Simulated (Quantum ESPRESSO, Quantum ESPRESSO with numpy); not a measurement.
# Strain and the band edges of CsH (invented, started as wurtzite), part 3 of 3

What does a small strain do to the gap and valleys of CsH (invented, started as wurtzite)? The cell was relaxed beforehand at this level; its volume lies 6.8 % over that of the starting entry.

Quantum ESPRESSO 7.5; DFT PBE, scalar-relativistic, plane waves, GBRV ultrasoft pseudopotentials.

So far. Step 14 (Ground state of the strained cell: along z, -1 %): The run ends at a pressure of 0.09 GPa.

**15. Strained cell: along z, -1 %**

File bands.in:

```
 &control
  verbosity = 'high'
    calculation='bands',
    prefix='x',
    outdir='./tmp',
    pseudo_dir='./pseudo',
 /
 &system
  nbnd = 18
    ibrav=0,
    nat=4,
    ntyp=2,
    ecutwfc=40.0,
    ecutrho=240.0,
    occupations='fixed',
 /
 &electrons
  diago_full_acc = .true.
  diago_thr_init = 1.0d-9
    conv_thr=1.0d-10,
    mixing_beta=0.7,
    electron_maxstep=100,
 /
ATOMIC_SPECIES
 Cs    132.9055  Cs.upf
 H       1.0080  H.upf
CELL_PARAMETERS angstrom
     5.341275306    0.000000000    0.000000000
    -2.670637653    4.625680104    0.000000000
     0.000000000    0.000000000    6.334880257
ATOMIC_POSITIONS crystal
 Cs     0.333333333   0.666666667  -0.062500000
 Cs     0.666666667   0.333333333   0.437500000
 H      0.333333333   0.666666667   0.437500000
 H      0.666666667   0.333333333   0.937500000
K_POINTS crystal
 7
  -0.363355744  0.363355744 -0.373527793 1
  -0.363355744  0.363355744  0.373527793 1
   0.000000000 -0.363355744 -0.373527793 1
   0.000000000 -0.363355744  0.373527793 1
  -0.363355744  0.000000000 -0.373527793 1
  -0.363355744  0.000000000  0.373527793 1
   0.333333333  0.333333333  0.500000000 1
```

Started as:

```sh
OMP_NUM_THREADS=1 mpirun -n 4 pw.x -nk 4 -in bands.in > bands.out
```

The program printed:

```text
[banner, memory and clock lines left out]
Program PWSCF v.7.5

     Atomic positions and unit cell read from directory:
     ./tmp/x.save/

     Message from routine setup:
     using ibrav=0 with symmetry is DISCOURAGED, use correct ibrav instead

     G-vector sticks info

     bravais-lattice index     =            0
     lattice parameter (alat)  =      10.0935  a.u.
     unit-cell volume          =    1056.2229 (a.u.)^3
     number of atoms/cell      =            4
     number of atomic types    =            2
     number of electrons       =        20.00
[...]
-19.1773 -19.1584  -6.3579  -6.2735  -6.0529  -5.9347  -5.8722  -5.7653
[...]
8.6574   8.7072

          k = 0.0000-0.4196-0.3149 (  4517 PWs)   bands (ev):

[...]
8.6574   8.7072

          k = 0.0000-0.4196 0.3149 (  4517 PWs)   bands (ev):

[...]
8.6574   8.7072

     [... levels at further points cut ...]
          k = 0.3333 0.5774 0.4216 (  4536 PWs)   bands (ev):

   -19.1658 -19.1658  -6.3687  -6.3687  -6.0636  -6.0636  -5.7494  -5.7494
     2.0108   2.0108   5.6161   5.6161   5.6747   5.6747   8.0102   8.0102
     8.0157   8.0157

     XML data file, pseudopotentials, collected wavefunctions
```

Elapsed: 6.2 s, on 4 MPI ranks of Arm Neoverse N1, shared host; peak memory 0.14 GiB.

From the highest filled level of the list; bands 1 to 10 are filled. Levels at the listed points:

| k1 | k2 | k3 | band 8 (eV) | band 9 (eV) | band 10 (eV) | band 11 (eV) | band 12 (eV) | band 13 (eV) |
| --- | --- | --- | --- | --- | --- | --- | --- | --- |
| -0.3634 | 0.3634 | -0.3735 | -7.776 | -0.2805 | -0.1873 | 2.941 | 3.194 | 4.847 |
| -0.3634 | 0.3634 | 0.3735 | -7.776 | -0.2805 | -0.1873 | 2.941 | 3.194 | 4.847 |
| 0 | -0.3634 | -0.3735 | -7.776 | -0.2805 | -0.1873 | 2.941 | 3.194 | 4.847 |
| 0 | -0.3634 | 0.3735 | -7.776 | -0.2805 | -0.1873 | 2.941 | 3.194 | 4.847 |
| -0.3634 | 0 | -0.3735 | -7.776 | -0.2805 | -0.1873 | 2.941 | 3.194 | 4.847 |
| -0.3634 | 0 | 0.3735 | -7.776 | -0.2805 | -0.1873 | 2.941 | 3.194 | 4.847 |
| 0.3333 | 0.3333 | 0.5 | -7.76 | 0 | 0 | 3.605 | 3.605 | 3.664 |

**16. Deformation potentials**

Levels of different cells share no zero. Differences between bands need none; single edges are taken against the potential at the nuclei and a deep semicore band.

This step: DFT PBE, scalar-relativistic, plane waves, GBRV ultrasoft pseudopotentials (Quantum ESPRESSO with numpy post-processing).

Numbers from this step:

```
modulus for uniform scaling (Voigt)     : 7.3 GPa
conduction volume potential             : 0.883 eV, from the deepest semicore band
valence volume potential                : 0.689 eV, from the deepest semicore band
longitudinal constants                  : 10.4, 10.4, 18.2 GPa, along x, y and z of the run's Cartesian frame, ions relaxed
effective acoustic potentials           : 1.09, 0.7 eV, electrons and holes, as the scattering model takes them: the volume part, with a shear part where a uniaxial potential or b and d were obtained; below cubic symmetry the r.m.s. over the strain directions that were run, each counted once
bulk modulus                            : 7.2 GPa
volume deformation potential of the gap : 0.193 eV, dE_gap/dlnV
pressure coefficient of the gap         : -18.1 meV/GPa
```

Central differences at +-0.01; hydro per unit volume strain; mean over a degenerate set; potential at the nuclei: smooth potential under a Gaussian of 0.2 Å, mean over atoms; neither reference gives absolute potentials. Deformation, by row:

| strain | band | point | kx (Å⁻¹) | ky (Å⁻¹) | kz (Å⁻¹) | dE/d(strain), from the electrostatic potential at the nuclei (eV) | the same from the deepest semicore band (eV) | lowest branch less the mean (eV) | highest branch less the mean (eV) |
| --- | --- | --- | --- | --- | --- | --- | --- | --- | --- |
| hydro | conduction | (0,0.36,0.37) | -0.427 | 0.247 | -0.367 | 0.741 | 0.883 | - | - |
| hydro | valence | H | 0.392 | 0.679 | -0.491 | 0.548 | 0.689 | 0 | 0 |
| xx | conduction | (0,0.36,0.37) | -0.427 | 0.247 | -0.367 | 0.065 | 0.26 | - | - |
| xx | conduction | (0,0.36,0.37) | 0 | -0.494 | -0.367 | 1.519 | 1.714 | - | - |
| xx | valence | H | 0.392 | 0.679 | -0.491 | 0.796 | 0.991 | 0 | 0 |
| zz | conduction | (0,0.36,0.37) | -0.427 | 0.247 | -0.367 | 1.126 | 1.16 | - | - |
| zz | valence | H | 0.392 | 0.679 | -0.491 | 0.053 | 0.087 | 0 | 0 |

One per cent more volume, by uniform scaling, moves the gap of 2.95 eV by +2 meV.

**17. Summary of results**

```yaml
modulus_for_uniform_scaling_voigt: 7.3 GPa
conduction_volume_potential: 0.883 eV, from the deepest semicore band
valence_volume_potential: 0.689 eV, from the deepest semicore band
longitudinal_constants: 10.4, 10.4, 18.2 GPa, along x, y and z of the run's Cartesian frame, ions relaxed
effective_acoustic_potentials: 1.09, 0.7 eV, electrons and holes, as the scattering model takes them: the volume part, with a shear part where a uniaxial potential or b and d were obtained; below cubic symmetry the r.m.s. over the strain directions that were run, each counted once
bulk_modulus: 7.2 GPa
volume_deformation_potential_of_the_gap: 0.193 eV, dE_gap/dlnV
pressure_coefficient_of_the_gap: -18.1 meV/GPa
```

The gap changes by 0.19 eV per unit of uniform volume strain, and by -18 meV per GPa of hydrostatic pressure. The gap hardly moves with uniform scaling of the cell. Pressure strains the axes unevenly, so the pressure coefficient follows from the strain along each axis and is not the volume potential over the bulk modulus. Differences between bands need no reference. Shifts of a single edge depend on the reference, and neither one used here is absolute. Spin–orbit coupling is left out, which can shift and split bands of the heavier elements. The structure was built on a prototype and is not known to exist; its stability against other structures was not tested. Below cubic symmetry pressure strains the axes unequally, so the pressure coefficient is built from the potentials along the axes and differs from −a/B.

[Launcher and loader lines and one remark on files are left out of these logs.]

[Logs are printed without paths, hosts, clocks, repeated set-up lines and the standing remarks that a program may print on its own settings, such as how far it seeks lower states.]

[Hosts, paths, dates, database ids (printed as entryN), source tags and the programs' standing remarks are cut or masked in the printed files.]
